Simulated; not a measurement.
# What other settings do to the phonons of KZnIF2 (built on the sites of a database entry of KZnF3)

Which inputs matter for the phonons of KZnIF2 (built on the sites of a database entry of KZnF3), and which break the run?

Main program and level: unnamed code; DFT PBEsol, scalar-relativistic, plane waves, PAW.

The structure was built from a prototype and need not be the compound's stable phase.

### 1. Starting point

The structure is tetragonal, space group P4/mmm (No. 123). Conventional cell: a = 4.382 Å, b = 4.382 Å, c = 5.323 Å, α = 90.00°, β = 90.00°, γ = 90.00°. K has 4 I at 3.10 Å nearest. Zn has 4 F at 2.19 Å and 2 I at 2.66 Å nearest. Nearest to F lie 2 Zn at 2.19 Å. I has 2 Zn at 2.66 Å and 4 K at 3.10 Å nearest. Farther neighbours and most contacts between anions are not listed.

### 2. Zone-centre response

The cell comes from relaxations at this level that are not shown. The zone centre comes first: it holds the modes that light can see, as far as symmetry allows. The response to a homogeneous field gives the Born charges and the dielectric tensor.

Input file input.yaml:

```yaml
crystal:
  lattice:
    - [4.3820292971, 0.0, 0.0]
    - [0.0, 5.3225750611, 0.0]
    - [0.0, 0.0, 4.3820292971]
  atoms:
    - { symbol: K, position: [0.0, 0.0, 0.0] }
    - { symbol: Zn, position: [0.5, 0.5, 0.5] }
    - { symbol: F, position: [0.5, 0.5, 0.0] }
    - { symbol: F, position: [0.0, 0.5, 0.5] }
    - { symbol: I, position: [0.5, 0.0, 0.5] }
kpoints:
  mp_grid: { grid: [6, 4, 6] }
hamiltonian:
  xc: pbesol
scf:
  occupations: { method: fixed }
output:
  eigenvalues: true
phonons:
  method: dfpt
  dielectric: true
  rigid_motions: translations
```

Run with:

```sh
$ dft run input.yaml --threads 8 --pin off --max-ram 14336MiB --backend cpu --events-out ev --progress --plain --runs-dir out
```

Numbers of over 12 decimals in the logs are rounded to 6 here.

What it wrote:

```text
Engine: dft, aarch64-unknown-linux-gnu
Pseudopotentials: kind: paw
Pseudopotential: K, paw, valence charge 9, recommended cutoff 420 eV (normal), K.paw
Pseudopotential: Zn, paw, valence charge 12, recommended cutoff 420 eV (normal), Zn.paw
Pseudopotential: F, paw, valence charge 7, recommended cutoff 420 eV (normal), F.paw
Pseudopotential: I, paw, valence charge 17, recommended cutoff 420 eV (normal), I.paw
Functional definition: PBEsol
  exchange = pbesol_x
  correlation = pbesol_c
Crystal: 5 atoms, lattice volume = 102.205 Å³
Basis set: ecut = 420 eV, 2033 PW (Γ), exchange–correlation on 60×72×60 points (8 copies of the dense FFT grid, shifted against one another)
Bands: 32, of which v1, the nominal top of the filled ones, is band 26 counted from 1 (25 counted from 0)
Symmetry: 16 space group operations
k-points: 76 of 144 (irreducible under 1 space group operation, time reversal used)
Non-local potential: K, projectors of the file, l = 0: 3, l = 1: 2, l = 2: 2
Non-local potential: Zn, projectors of the file, l = 0: 2, l = 1: 2, l = 2: 3, l = 3: 1
Non-local potential: F, projectors of the file, l = 0: 2, l = 1: 2, l = 2: 1
Non-local potential: I, projectors of the file, l = 0: 2, l = 1: 2, l = 2: 2, l = 3: 2
PAW form: soft (Blöchl's): semilocal exchange-correlation on the pseudo side does not see the compensation charge
PAW frozen core: K, regenerated for the run's functional, and the local potential with it (the file was generated under x = pbe(κ = 0.804, μ = 0.219515), c = pbe(β = 0.066725))
PAW frozen core: Zn, regenerated for the run's functional, and the local potential with it (the file was generated under x = pbe(κ = 0.804, μ = 0.219515), c = pbe(β = 0.066725))
PAW frozen core: F, regenerated for the run's functional, and the local potential with it (the file was generated under x = pbe(κ = 0.804, μ = 0.219515), c = pbe(β = 0.066725))
PAW frozen core: I, regenerated for the run's functional, and the local potential with it (the file was generated under x = pbe(κ = 0.804, μ = 0.219515), c = pbe(β = 0.066725))
PAW one-centre angular grid: K, 110 points (default); XC on 64 Gauss nodes
PAW one-centre angular grid: Zn, 590 points (default); XC on 64 Gauss nodes
PAW one-centre angular grid: F, 110 points (default); XC on 64 Gauss nodes
PAW one-centre angular grid: I, 590 points (default); XC on 64 Gauss nodes
Initial density: superposition of atomic densities (neutral atoms: chi_scale 0, normalization atom), corrected by the library's trained network
Initial wavefunctions: pseudopotential atomic-orbital guess
Functional: x = pbesol(κ = 0.804, μ = 0.123457), c = pbesol(β = 0.046)
SCF iter   1: F=—  HF=-13833.051289 eV  |F-HF|=—  |Δ(HF+E_count)|=         —  Δρ=9.74e-3  dr2=6.31e-2  ethr=1.77e-3  ⟨swp⟩=5.3  Hψ=9838  notcnv=0  defer=287
preconditioner: auto → Resta (q_TF=auto, 2.438 Å⁻¹)  ε∞=3.9  [insulator: Δε(μ)=1.600 eV  Ē_g=13.565 eV  n_scr=28 (ndim 8)  ℏωp=23.2 eV  f_vac=0.101  ε∞_Penn≈3.9]
SCF iter   2: F=—  HF=-13833.034463 eV  |F-HF|=—  |Δ(HF+E_count)|=   1.68e-2  Δρ=2.66e-3  dr2=4.32e-3  ethr=1.21e-4  ⟨swp⟩=2.3  Hψ=4765  notcnv=0  defer=301
SCF iter   3: F=—  HF=-13833.033589 eV  |F-HF|=—  |Δ(HF+E_count)|=   8.74e-4  Δρ=9.22e-4  dr2=9.02e-4  ethr=8.32e-6  ⟨swp⟩=2.3  Hψ=4050  notcnv=0  defer=303
SCF iter   4: F=—  HF=-13833.033585 eV  |F-HF|=—  |Δ(HF+E_count)|=   4.44e-6  Δρ=2.17e-4  dr2=7.10e-5  ethr=1.74e-6  ⟨swp⟩=2.0  Hψ=3832  notcnv=0  defer=303
SCF iter   5: F=—  HF=-13833.033606 eV  |F-HF|=—  |Δ(HF+E_count)|=   2.14e-5  Δρ=1.96e-4  dr2=2.41e-5  ethr=1.37e-7  ⟨swp⟩=2.0  Hψ=3392  notcnv=0  defer=297
SCF iter   6: F=—  HF=-13833.033593 eV  |F-HF|=—  |Δ(HF+E_count)|=   1.29e-5  Δρ=2.96e-5  dr2=1.66e-6  ethr=4.64e-8  ⟨swp⟩=2.0  Hψ=3288  notcnv=0  defer=271
SCF iter   7: F=—  HF=-13833.033594 eV  |F-HF|=—  |Δ(HF+E_count)|=   8.14e-7  Δρ=1.26e-5  dr2=1.67e-7  ethr=3.19e-9  ⟨swp⟩=2.0  Hψ=4294  notcnv=0  defer=268
SCF iter   8: F=—  HF=-13833.033594 eV  |F-HF|=—  |Δ(HF+E_count)|=   2.97e-9  Δρ=3.99e-6  dr2=1.31e-8  ethr=3.21e-10  ⟨swp⟩=2.0  Hψ=4287  notcnv=0  defer=268
SCF iter   9: F=—  HF=-13833.033594 eV  |F-HF|=—  |Δ(HF+E_count)|=   7.64e-9  Δρ=9.83e-7  dr2=1.01e-9  ethr=2.52e-11  ⟨swp⟩=2.0  Hψ=4280  notcnv=0  defer=268
SCF iter  10: F=-13833.033594 eV  HF=-13833.033594 eV  |F-HF|=1.40e-10  |Δ(HF+E_count)|=   1.22e-9  Δρ=2.57e-7  dr2=8.75e-11  ethr=1.00e-12  ⟨swp⟩=14.0  Hψ=19334  notcnv=0
SCF 1 converged in 10 iterations: F = -13833.033594 eV  dr2 = 8.75e-11
  greatest PAW one-centre occupation: 0.999 electrons in one spin orbital (limit 2), on the I atom at site 4 (counted from 0), in its partial waves of l = 2
DFPT response loops at Γ: preconditioner auto → Resta (q_TF=auto, 2.438 Å⁻¹)  ε∞=6.0 (no band partly filled); β = 1.00, the filter's whole step (`scf.mixing.beta` (0.50) is not read by the response loops at its default; to damp them type it under 1.00, their step now; it binds the ground state too); Broyden in place of MSR1
── the response to a field inside a basis, on 8×6×8 k-points: an SCF that follows is theirs, and a resumed run solves both again ──
Bands: 27, of which v1, the nominal top of the filled ones, is band 26 counted from 1 (25 counted from 0)
k-points: 30 of 384
Initial density: handed on by an earlier stage of this run
Initial wavefunctions: pseudopotential atomic-orbital guess (no wavefunctions were taken with the density)
Eigensolver: Dense (30 Hₖ)
SCF iter   1: F=—  HF=-13833.016892 eV  |F-HF|=—  |Δ(HF+E_count)|=         —  Δρ=4.30e-4  dr2=4.54e-5  ethr=1.00e-1
preconditioner: auto → Resta (q_TF=auto, 2.438 Å⁻¹)  ε∞=5.6  [insulator: Δε(μ)=2.169 eV  Ē_g=10.857 eV  n_scr=28 (ndim 8)  ℏωp=23.2 eV  f_vac=0.089  ε∞_Penn≈5.6]
SCF iter   2: F=—  HF=-13833.016886 eV  |F-HF|=—  |Δ(HF+E_count)|=   5.77e-6  Δρ=1.98e-4  dr2=2.22e-5  ethr=8.74e-8
SCF iter   3: F=—  HF=-13833.016884 eV  |F-HF|=—  |Δ(HF+E_count)|=   1.41e-6  Δρ=8.61e-5  dr2=2.30e-6  ethr=4.27e-8
SCF iter   4: F=—  HF=-13833.016884 eV  |F-HF|=—  |Δ(HF+E_count)|=   7.47e-7  Δρ=1.64e-5  dr2=1.48e-7  ethr=4.42e-9
SCF iter   5: F=-13833.016884 eV  HF=-13833.016884 eV  |F-HF|=2.45e-8  |Δ(HF+E_count)|=   7.72e-8  Δρ=6.10e-6  dr2=1.55e-8  ethr=2.85e-10
SCF 1 converged in 5 iterations: F = -13833.016884 eV  dr2 = 1.55e-8
DFPT response loops at Γ: preconditioner auto → Resta (q_TF=auto, 2.438 Å⁻¹)  ε∞=5.3 (no band partly filled); β = 1.00, the filter's whole step (`scf.mixing.beta` (0.50) is not read by the response loops at its default; to damp them type it under 1.00, their step now; it binds the ground state too); Broyden in place of MSR1
WARN: field response: ε∞ stands inside a basis, on 8×6×8 points; the force constants stand on the 6×4×6 k-mesh, whose period is 9.98 times the interband length at k = (0.0000, 0.0000, 0.0000), direct gap 1.847 eV, under 14: take them and everything formed from them as unconverged, and compare with a denser kpoints.mp_grid
SCF converged after 10 iterations
Free energy (F): -13833.033594 eV
Harris-Foulkes:  -13833.033594 eV  (|F-HF|=1.40e-10)
Internal energy: -13833.033594 eV  (E = F + TS)
E sigma→0 (E₀):  -13833.033594 eV
Fermi energy:    4.266971 eV
--- Per-component energies (eV) ---
  E_band       = -522.330956
  E_kinetic    = 985.518070
  E_local      = -5578.856530  (includes V_loc(G=0)·N_el)
  E_nonlocal   = 695.069819
  E_hartree    = 2453.961404
  E_xc         = -552.148515
  E_vxc        = -545.712221  (∫ρ·V_xc dr)
  E_paw        = -7683.417412  (= ΣΔE_a)
  E_vpaw       = -986.276350  (= ΣTr[D̂ρ^β])
  E_aug_tail   = 0.003524  (compensation charges beyond the density's cutoff)
  E_ewald      = -4154.566221
  E_core_change = 1.402267  (= ΣΔE_core)
  E_smearing   = -0.000000  (= −TS)
  E_closure    = -0.000000  (closes the sum)
  Σ components = -13833.033594   (vs F -13833.033594, Δ=0.00e0)
--- Band table (eV; the first three rows and the last of 76) ---
  k-point 0: bands = [... 22 lower, 2.8568, 3.6505, 4.0965, 4.0965, 5.9435, 9.4554, 10.3205, 12.0527, ... 2 higher]
  k-point 1: bands = [... 22 lower, 2.8450, 3.5734, 3.6025, 3.9660, 6.4190, 9.9446, 10.9705, 12.5165, ... 2 higher]
  k-point 2: bands = [... 22 lower, 2.8195, 2.9296, 3.4139, 3.7274, 7.4289, 10.9674, 11.8607, 12.6475, ... 2 higher]
  k-point 75: bands = [... 22 lower, 3.3250, 3.8740, 3.8740, 4.2670, 9.7487, 9.7487, 11.0651, 11.4349, ... 2 higher]
--- Phonons (Γ-DFPT): 9 representative perturbations + reference, on 76 of 144 k-points (Σ response iterations 31) ---
  k mesh reduced under 1 symmetry operation, with k and −k counted as one. Each operation leaves every solved perturbation unchanged. A smaller set is not considered because the run solves the response to a homogeneous field
  ASR residual: 1.624e-4 → 0.000e0 eV/Å²; symmetrization residual: 2.565e-5 eV/Å²
  ASR residual per site (eV/Å²): 4.54e-5 1.18e-5 1.62e-4 1.62e-4 2.36e-6
  Γ frequencies (cm⁻¹): -120.44 -107.60 -107.60 0.00 0.00 0.00 32.88 32.88 118.62 152.80 184.25 184.25 184.27 215.10 215.10
  ε∞ (high-frequency dielectric tensor):
        3.215134     0.000000     0.000000
        0.000000     4.161902     0.000000
        0.000000     0.000000     3.215134
  softest optical mode at Γ: -120.44 cm⁻¹; the repairs (sum rule, projections) moved no ω² at Γ by more than (2.80 cm⁻¹)²
  Born effective charges Z* (e; rows j = field, columns β = displacement):
    site 0:
         1.13730    0.00000    0.00000
         0.00000    1.00486    0.00000
         0.00000    0.00000    1.13730
    site 1:
         2.32643    0.00000    0.00000
         0.00000    3.29371    0.00000
         0.00000    0.00000    2.32643
    site 2:
        -0.71115    0.00000    0.00000
         0.00000   -1.39083    0.00000
         0.00000    0.00000   -2.27704
    site 3:
        -2.27704    0.00000    0.00000
         0.00000   -1.39083    0.00000
         0.00000    0.00000   -0.71115
    site 4:
        -0.47554    0.00000    0.00000
         0.00000   -1.51692    0.00000
         0.00000    0.00000   -0.47554
  Z* charge neutrality: 2.919e-3 e pre-enforcement
  solved inside a basis spanned on kpoints, on 8×6×8 k-points, its susceptibility summed on 10×8×10: ε∞ is read to err by 1.5e-2, Z* by 2.4e-2 e (field_mesh: kpoints solves on kpoints); Z* is corrected for what the basis lacks
  optical modes at Γ without the LO–TO term, one row a degenerate level:
      ω (cm⁻¹)  modes    IR ((D/Å)²/amu)
       -120.44      1             2.0103
       -107.60      2            12.8894
         32.88      2             4.7378
        118.62      1             0.0000
        152.80      1             6.9049
        184.25      2             0.3481
        184.27      1             0.6252
        215.10      2             1.2741
  optical modes at Γ + LO–TO along q̂ = [1.0000, 0.0000, 0.0000]:
      ω (cm⁻¹)  modes    IR ((D/Å)²/amu)
       -120.44      1             2.0103
       -107.60      1             6.4447
        -54.80      1             0.1032
         32.88      1             2.3689
        118.62      1             0.0000
        152.80      1             6.9049
        173.15      1             1.1854
        184.25      1             0.1741
        184.27      1             0.6252
        195.58      1             1.0048
        215.10      1             0.6370
        258.77      1             7.3312
  optical modes at Γ + LO–TO along q̂ = [0.0000, 1.0000, 0.0000]:
      ω (cm⁻¹)  modes    IR ((D/Å)²/amu)
       -107.60      2            12.8894
        -98.72      1             0.4170
[...]
optical modes at Γ + LO–TO along q̂ = [0.0000, 0.0000, 1.0000]:
      ω (cm⁻¹)  modes    IR ((D/Å)²/amu)
       -120.44      1             2.0103
       -107.60      1             6.4447
        -54.80      1             0.1032
         32.88      1             2.3689
        118.62      1             0.0000
        152.80      1             6.9049
        173.15      1             1.1854
        184.25      1             0.1741
        184.27      1             0.6252
        195.58      1             1.0048
        215.10      1             0.6370
        258.77      1             7.3312
```

Elapsed: 43 s, on 8 threads of Arm Neoverse V2, shared host; peak memory 1.4 GiB.

The column dr2 measures how far the density is from self-consistency, as an energy; F and HF (Harris–Foulkes) agree once it is small.

A gap read on the k-mesh alone can miss the band edges.

This step gave:

| Item | Value |
| --- | --- |
| gap on the k-mesh | 1.676 eV |
| volume per atom | 20.44 Å³ |
| sum-rule residual before enforcement | 1.62e-4 eV/Å² |
| miss of the charge sum rule | 0.002919 e |
| estimated error of the dielectric tensor | 0.01525 |
| estimated error of the Born charges | 0.02385 e |
| point group | 4/mmm |
| highest optical mode at the zone centre (no LO-TO term) | 215.1 cm⁻¹ |
| lowest optical zone-centre mode | -120.4 cm⁻¹ |
| mean high-frequency dielectric constant | 3.531 |
| largest Born charge (third of the trace) | 2.649 e |
| top of the zone-centre spectrum with the field | 259.9 cm⁻¹ |

Without the LO-TO term. Patterns of degenerate modes are one choice out of their space. The modes at Γ (shares of kinetic energy by element, %) (negative means imaginary):

```csv
mode,frequency (cm⁻¹),symmetry,K %,Zn %,F %,I %
1,-120.4,A2u,82,1,10,7
2,-107.6,Eu,1,61,32,6
3,-107.6,Eu,1,61,32,6
4,0.0,acoustic,15,24,14,47
5,0.0,acoustic,15,24,14,47
6,0.0,acoustic,15,24,14,47
7,32.9,Eu,9,8,62,22
8,32.9,Eu,9,8,62,22
9,118.6,B2u,0,0,100,0
10,152.8,A2u,4,36,60,1
11,184.2,not assigned,1,7,89,4
12,184.2,not assigned,1,7,89,4
13,184.3,not assigned,0,40,16,45
14,215.1,Eu,75,1,3,21
15,215.1,Eu,75,1,3,21
```

Displacements in mode 1 (-120.4 cm⁻¹), the largest set to 1:
```
K1   0.00  1.00  0.00
Zn2  0.00 -0.07  0.00
F3   0.00 -0.36  0.00
F4   0.00 -0.36  0.00
I5   0.00 -0.17  0.00
```

Displacements in mode 15 (215.1 cm⁻¹), the largest set to 1:
```
K1   0.00  0.00  1.00
Zn2  0.00  0.00 -0.07
F3   0.00  0.00 -0.12
F4   0.00  0.00  0.27
I5   0.00  0.00 -0.30
```

Before it was imposed, the acoustic sum rule was missed by 1.6e-4 eV/Å² and the charge sum rule by 0.0029 e. Small misses are needed for a sound result but don't prove that mesh and cutoff are converged. The lowest optical mode is imaginary, 120.4i cm⁻¹, so the energy falls along it.

The log warns of the k mesh: “the force constants stand on the 6×4×6 k-mesh, whose period is 9.98 times the interband length at k = (0.0000, 0.0000, 0.0000), direct gap 1.847 eV, under 14: take them and everything formed from them as unconverged”.

(Part 1 of 2 ends here.)

[Logs are printed without paths, hosts, clocks, repeated set-up lines and the standing remarks that a program may print on its own settings, such as how far it seeks lower states.]

[Hosts, paths, dates, database ids (printed as entryN), source tags and the programs' standing remarks are cut or masked in the printed files.]
